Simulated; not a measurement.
# 1T-PdTe2 monolayer in a perpendicular field

Wanted: the out-of-plane response of the 1T-PdTe2 monolayer. A positive field points along +c.

Main program and level: unnamed code; plane-wave DFT, PBE-D3(BJ), built-in PAW.

Report form: the programs' logs are mostly left out.

**1. The starting structure**

The cell holds 3 atoms: 2 Te and 1 Pd. Cell: a = 4.030 Å, b = 4.030 Å, c = 36.041 Å, α = 90.0°, β = 90.0°, γ = 120.0°. Vacuum lies along c.

**2. Relaxing the slab**

The starting cell is a guess, so the in-plane lattice and the atoms are relaxed first, with the slab cut off from its images along the normal.

The input, input.yaml:

```yaml
crystal:
  lattice:
    - [4.03, 0.0, 0.0]
    - [-2.015, 3.4900823773, 0.0]
    - [0.0, 0.0, 36.0409979678]
  atoms:
    - { symbol: Te, position: [0.6666666667, 0.3333333333, 0.4647485071] }
    - { symbol: Pd, position: [0.0, 0.0, 0.5] }
    - { symbol: Te, position: [0.3333333333, 0.6666666667, 0.5352514929] }
  periodic: [true, true, false]
kpoints:
  mp_grid: { grid: [12, 12, 1] }
hamiltonian:
  xc: pbe
  dispersion: d3bj
scf:
  occupations: { method: fermi_dirac, width: 0.05 }
  convergence: { dr2_threshold: 1.0e-09 }
relax:
  f_tol: 0.004
  max_steps: 90
  cell: {}
output:
  write_potential: true
  write_density: true
  volumetric_format: npy
```

Run with:

```sh
dft run input.yaml --threads 2 --pin off --max-ram 3072MiB --backend cpu --events-out ev --progress --plain --runs-dir out
```

Elapsed: 55 s, on 2 threads of Arm Neoverse V2, shared host; peak memory 0.79 GiB; 1.8 min of CPU time.

Relaxation path:

```
step  energy less that of the first step (eV)  largest force component (eV/Å)  volume (Å³)
   1                                   0.0000                          0.9403       506.92
   2                                  -0.0215                          0.7123       506.18
   3                                  -0.1010                          0.0947       498.16
   4                                  -0.1050                          0.0348       493.08
   5                                  -0.1057                          0.0169       490.89
   6                                  -0.1058                          0.0007       489.96
  7*                                  -0.1052                          0.0007       489.96
```

Relaxation steps marked * repeat the geometry before them on a plane-wave basis chosen anew for their cell, so energy and pressure can jump there.

Forces are held to the 12 operations that the run works with; a distortion that breaks them can't arise in this run.

```
cell as run  before  after  change
      a (Å)   4.030  3.962  -1.7 %
      b (Å)   4.030  3.962  -1.7 %
```

The atoms that moved most (Å, along periodic axes as changes of fractional coordinates times the final cell, across vacuum about the mean position):

```
atom     dx     dy      dz  length
 Te1  0.000  0.000  -0.139   0.139
 Te3  0.000  0.000   0.139   0.139
```

The relaxed structure:

```xyz
3
Lattice="3.9620 0.0000 0.0000 -1.9810 3.4312 0.0000 0.0000 0.0000 36.0410" Properties=species:S:1:pos:R:3
Te    1.9810    1.1437   16.6114
Pd    0.0000    0.0000   18.0205
Te    0.0000    2.2875   19.4296
```

Numbers from this step:

```
energy at zero smearing : -20934.4698 eV
```

The lattice constant a goes from 4.030 to 3.962 Å.

**3. Single point, field 0**

A sawtooth potential applies the field, turning back in the middle of the vacuum. With the dipole correction the typed value is the field outside the slab. The induced dipole is small, so the SCF threshold is tight.

The cell differs from the one that the last finished run ended in (c 36.041 → 20.818 Å).

The input, input.yaml:

```yaml
crystal:
  lattice:
    - [3.9620085517, 0.0, 0.0]
    - [-1.9810042758, 3.4312000557, 0.0]
    - [0.0, 0.0, 20.8181319316]
  atoms:
    - { symbol: Te, position: [0.6666666667, 0.3333333333, 0.4323154464] }
    - { symbol: Pd, position: [0.0, 0.0, 0.5] }
    - { symbol: Te, position: [0.3333333333, 0.6666666667, 0.5676845536] }
kpoints:
  mp_grid: { grid: [12, 12, 1] }
  band_path:
    path: [[0, 0, 0], [0.5, 0, 0], [0.33333333, 0.33333333, 0], [0, 0, 0]]
    npoints: 16
hamiltonian:
  xc: pbe
  dispersion: d3bj
scf:
  occupations: { method: fermi_dirac, width: 0.02585 }
  convergence: { dr2_threshold: 1.0e-10 }
efield:
  axis: 3
  dipole_correction: true
  ramp_position: 0.97
  ramp_width: 0.06
  amplitude: 0
output:
  dos: { projected: true, e_range: [-6, 5] }
  write_potential: true
  write_density: true
  volumetric_format: npy
  elf: true
```

Wall time 15 s (2 threads); peak memory 0.57 GiB.

Numbers from this step:

```yaml
energy_at_zero_smearing: -20934.4718 eV
dipole_along_the_normal: -2.93e-7 e·Å
gap_along_the_path: 0.1277 eV
smallest_direct_gap_along_the_path: 0.7295 eV
ionisation_energy_upper_face: 4.478 eV
electron_affinity_upper_face: 4.351 eV
gap_the_smaller_of_path_and_mesh: 0.1277 eV
```

Running mean over a fixed 2.7 Å (it still follows the layers) of the planar mean; the ramp of the sawtooth is left out. Table of electron's electrostatic potential energy less the Fermi level by z:

z (Å), electron's electrostatic potential energy less the Fermi level (eV) and a bar from the least value:
```
      3.0       4.43 ##############################
      3.5       4.43 ##############################
      4.0       4.43 ##############################
      4.5       4.43 ##############################
      5.0       4.42 ##############################
      5.5       4.41 ##############################
      6.0       4.34 ##############################
      6.5       4.11 #############################
      7.0       3.26 ##########################
      7.5       2.23 #######################
      8.0       1.34 #####################
      8.5      -0.40 ###############
      9.0      -2.56 #########
      9.5      -4.41 ###
     10.0      -5.19 
     10.5      -5.35 
     11.0      -5.01 #
     11.5      -3.85 #####
     12.0      -1.75 ###########
     12.5       0.33 #################
     13.0       1.74 ######################
     13.5       2.54 ########################
     14.0       3.66 ############################
     14.5       4.23 #############################
     15.0       4.38 ##############################
     15.5       4.41 ##############################
     16.0       4.43 ##############################
     16.5       4.43 ##############################
     17.0       4.43 ##############################
     17.5       4.43 ##############################
```

The density of states has structure finer than the step of the table below, so its rows give means over 0.25 eV, whole bins alone (the curve runs from -6 to 2.05 eV). Peaks (eV: height): -5.200: 10.6, -4.920: 11.1, -4.130: 8.92, -3.990: 9.64, -3.770: 8.18, 0.400: 8.82, 0.920: 6.81.

Density of states against energy, zero at the Fermi level of the run, which the smearing sets inside the gap; means over each step:

```
energy (eV)  density of states (states/eV a cell)
      -5.75                                  1.20
      -5.50                                  1.79
      -5.25                                  4.60
      -5.00                                  7.23
      -4.75                                  3.56
      -4.50                                  4.29
      -4.25                                  4.17
      -4.00                                  6.28
      -3.75                                  4.88
      -3.50                                  1.73
      -3.25                                  2.99
      -3.00                                  4.55
      -2.75                                  2.69
      -2.50                                  1.57
      -2.25                                  2.95
      -2.00                                  3.40
      -1.75                                  3.29
      -1.50                                  2.32
      -1.25                                  1.81
      -1.00                                  1.99
      -0.75                                  1.58
      -0.50                                  1.61
      -0.25                                 0.545
       0.00                                 0.180
       0.25                                  2.94
       0.50                                  2.97
       0.75                                  3.01
       1.00                                  3.74
       1.25                                  2.61
       1.50                                 0.636
       1.75                               0.00829
```

Projected DOS per atom over height of the atomic layer and energy from the Fermi level. Layers: Te Pd Te from below.

Ten even steps from '_' (0.00 states/eV) to '@' (4.29 states/eV), each cell a mean:
```
______
______
::..::
--..--
::..::
______
______
..__..
..__..
..__..
::..::
::::::
......
::==::
__++__
__**__
::@@::
..++..
..++..
::@@::
..::..
______
```
Columns: height of the atomic layer (Å) from 9 to 11.8; rows upwards: energy from the Fermi level (eV) from -5.96 to 2.05.

The electronic bands at the labelled points (eV, zero at the Fermi level of the run, which the smearing sets inside the gap):

```
  point  band 22  band 23  band 24  band 25  band 26  band 27  band 28  band 29
      Γ    -2.24    -0.95    -0.05    -0.05     1.63     1.63     3.68     3.93
halfway    -2.81    -1.76    -0.93    -0.82     0.17     1.36     4.19     4.67
      M    -3.33    -2.84    -2.10    -1.91     0.92     1.35     3.49     4.87
halfway    -3.33    -3.18    -2.05    -1.89     0.51     0.82     4.38     5.76
      K    -3.45    -2.72    -2.18    -2.18     0.39     0.39     4.77     6.25
halfway    -2.98    -1.81    -1.75    -0.64     0.41     0.73     4.71     4.79
      Γ    -2.24    -0.95    -0.05    -0.05     1.63     1.63     3.68     3.93
```

Electrostatic potential energy in the ca plane at fractional y = 0.000, with atoms of Pd within 0.2 Å of it. With pseudopotentials it is smooth inside the atoms' cores, unlike the true potential.

Ten even steps from '0' (-27 eV) to '9' (4 eV), each cell a mean:
```
99999999999999999999961000179999999999999999
99999999999999999999985101589999999999999999
99999999999999999998888767888899999999999999
99999999999999999987778888877789999999999999
99999999999999999987668898766789999999999999
99999999999999999987678898876789999999999999
99999999999999999998888888888899999999999999
99999999999999999999887424789999999999999999
99999999999999999999972000379999999999999999
99999999999999999999960000179999999999999999
```
Columns run along c (16.0 Å, from fractional 0.08 to 0.85 of the cell; values clipped at the 3rd and 97th percentile), rows up along a (4.0 Å). Atoms in or near the plane, at fractional coordinates: Pd at (0.50, 0.00).

Valence density in the ca plane at fractional y = 0.000, with atoms of Pd within 0.2 Å of it. It is the smooth field of the valence electrons, not physical close to the nuclei.

Ten steps, logarithmic in the rise over the least value, from '0' (0 e/Å³) to '9' (13 e/Å³), each cell a mean:
```
00000000000000000000136998631000000000000000
00000000000000000001124676321100000000000000
00000000000000000011222333221110000000000000
00000000000000000012222212222210000000000000
00000000000000000112222111222211000000000000
00000000000000000112222111222210000000000000
00000000000000000011222222222110000000000000
00000000000000000001123454321100000000000000
00000000000000000000125887521000000000000000
00000000000000000000137999631000000000000000
```
Columns run along c (16.0 Å, from fractional 0.08 to 0.85 of the cell), rows up along a (4.0 Å). Atoms in or near the plane, at fractional coordinates: Pd at (0.50, 0.00).

ELF in the ca plane at fractional y = 0.000, with atoms of Pd within 0.2 Å of it. It is the smooth field of the valence electrons, not physical close to the nuclei.

Ten even steps from '0' (0.00) to '9' (0.69), each cell a mean:
```
00000000000000000001236757632100000000000000
00000000000000000123334676333321000000000000
00000000000000012466764333467654210000000000
00000000000000136898876434678898531000000000
00000000000001257998776424677899742000000000
00000000000000247998776434678899641000000000
00000000000000124678875333578876420000000000
00000000000000001235543454345532100000000000
00000000000000000012335777533210000000000000
00000000000000000001247647732100000000000000
```
Columns run along c (16.0 Å, from fractional 0.08 to 0.85 of the cell), rows up along a (4.0 Å). Atoms in or near the plane, at fractional coordinates: Pd at (0.50, 0.00).

The gap is 0.13 eV, with the valence edge 4.48 eV and the conduction edge 4.35 eV under the upper vacuum level. Spin-orbit coupling, left out in this run, matters for the bands of elements this heavy.

**4. Atoms held, field 0.1 V/Å**

input.yaml, as its differences from that of step 3:

```diff
@@ -25,5 +25,4 @@
   ramp_width: 0.06
-  amplitude: 0
+  amplitude: 0.1
 output:
-  dos: { projected: true, e_range: [-6, 5] }
   write_potential: true
@@ -31,2 +30 @@
   volumetric_format: npy
-  elf: true
```

It took 17 s on 2 threads; peak memory 0.52 GiB; 33 s of CPU time.

The dipole is 0.0422 e·Å, and the gap 0.128 eV.

**5. Atoms held, field -0.1 V/Å**

input.yaml, as its differences from that of step 4:

```diff
@@ -25,3 +25,3 @@
   ramp_width: 0.06
-  amplitude: 0.1
+  amplitude: -0.1
 output:
```

It took 17 s on 2 threads; peak memory 0.52 GiB.

The dipole is -0.0422 e·Å, and the gap 0.128 eV.

**6. Response, atoms held**

This step: plane-wave DFT, PBE-D3(BJ), built-in PAW; response to a field along the normal, atoms held.

The dipoles give the slope, and the difference of two potentials shows where the field is screened.

This step gave:

```yaml
equivalent_conductor_thickness_p_eps_0ae: 5.621 Å
distance_between_the_outer_atoms: 2.818 Å
```

Table of dipole of the cell by applied field:

```
applied field (V/Å)  dipole of the cell (e·Å)
            -0.1000                   -0.0422
             0.0000                   -2.9e-7
             0.1000                    0.0422
```

Local field over the applied field, running mean. From the potentials at -0.1 and 0.1 V/Å; running mean over 2.5 Å. Local field over applied field against z:

```
z (Å)  local field over applied field
 4.05                           0.998
 4.48                           0.995
 4.92                           0.989
 5.35                           0.977
 5.78                           0.951
 6.22                           0.900
 6.65                           0.812
 7.08                           0.686
 7.52                           0.539
 7.95                           0.389
 8.39                           0.248
 8.82                           0.132
 9.25                          0.0554
 9.69                          0.0165
10.12                         -4.0e-4
10.70                         -4.0e-4
11.13                          0.0165
11.57                          0.0554
12.00                           0.132
12.43                           0.248
12.87                           0.389
13.30                           0.539
13.73                           0.686
14.17                           0.812
14.60                           0.900
15.04                           0.951
15.47                           0.977
15.90                           0.989
16.34                           0.995
16.77                           0.998
```

Electrons, planar mean, per unit field. Induced electron density against z:

```
z (Å)  induced electron density (e/Å³ per V/Å)
 4.05                                   9.2e-6
 4.48                                   2.2e-5
 4.92                                   5.1e-5
 5.35                                   1.1e-4
 5.78                                   2.5e-4
 6.22                                   5.2e-4
 6.65                                  0.00104
 7.08                                  0.00193
 7.52                                  0.00299
 7.95                                  0.00307
 8.39                                  0.00145
 8.82                                   8.5e-4
 9.25                                   3.3e-4
 9.69                                   2.7e-4
10.12                                   1.4e-4
10.70                                  -1.4e-4
11.13                                  -2.7e-4
11.57                                  -3.3e-4
12.00                                  -8.5e-4
12.43                                 -0.00145
12.87                                 -0.00307
13.30                                 -0.00299
13.73                                 -0.00193
14.17                                 -0.00104
14.60                                  -5.2e-4
15.04                                  -2.5e-4
15.47                                  -1.1e-4
15.90                                  -5.1e-5
16.34                                  -2.2e-5
16.77                                  -9.2e-6
```

The smaller of the gaps on the path and on the k-mesh, counted as 0 under 0.03 eV. The gap stays at 0.128 eV for applied field from -0.1 to 0.1 V/Å.

By hand: between -0.1 and 0.1 V/Å the dipole changes by 0.08446 e·Å, a slope of 0.4223 e·Å²/V. A perfect conductor of thickness t has p = ε₀AEt, so t = 180.95 × 0.4223 / 13.594 = 5.62 Å (e/ε₀ = 180.95 V·Å, A in Å²).

The induced dipole is that of a conductor 5.62 Å thick.

**7. What came out**

```
gap without field                          : 0.128 eV
ionisation energy, upper face              : 4.48 eV
electron affinity, upper face              : 4.35 eV
equivalent conductor thickness, atoms held : 5.62 Å
```

The induced dipole equals that of a perfect conductor 5.62 Å thick, while the outer atoms lie 2.82 Å apart; an out-of-plane ε follows only once a thickness t is chosen, by 1 − 1/ε = 5.62 Å / t. The gap stays within 0.01 eV of 0.13 eV over the fields run, up to 0.1 V/Å in size. Semilocal functionals give gaps that are too small, and excitons are not included. Spin-orbit coupling is left out, which matters for the bands of elements this heavy.

[Logs are printed without paths, hosts, clocks, repeated set-up lines and the standing remarks that a program may print on its own settings, such as how far it seeks lower states.]

[Hosts, paths, dates, database ids (printed as entryN), source tags and the programs' standing remarks are cut or masked in the printed files.]

[Maps of the electrostatic potential energy from the program leave out the sawtooth potential of an applied field or a dipole correction, so their vacuum need not be flat; planar profiles and work functions include it.]

[The density of states shown here was stored with 400 of the rows of the run's finer table, so its peaks can read low, often by over a quarter, or be missed, and its means over a window can be off by a tenth or more.]
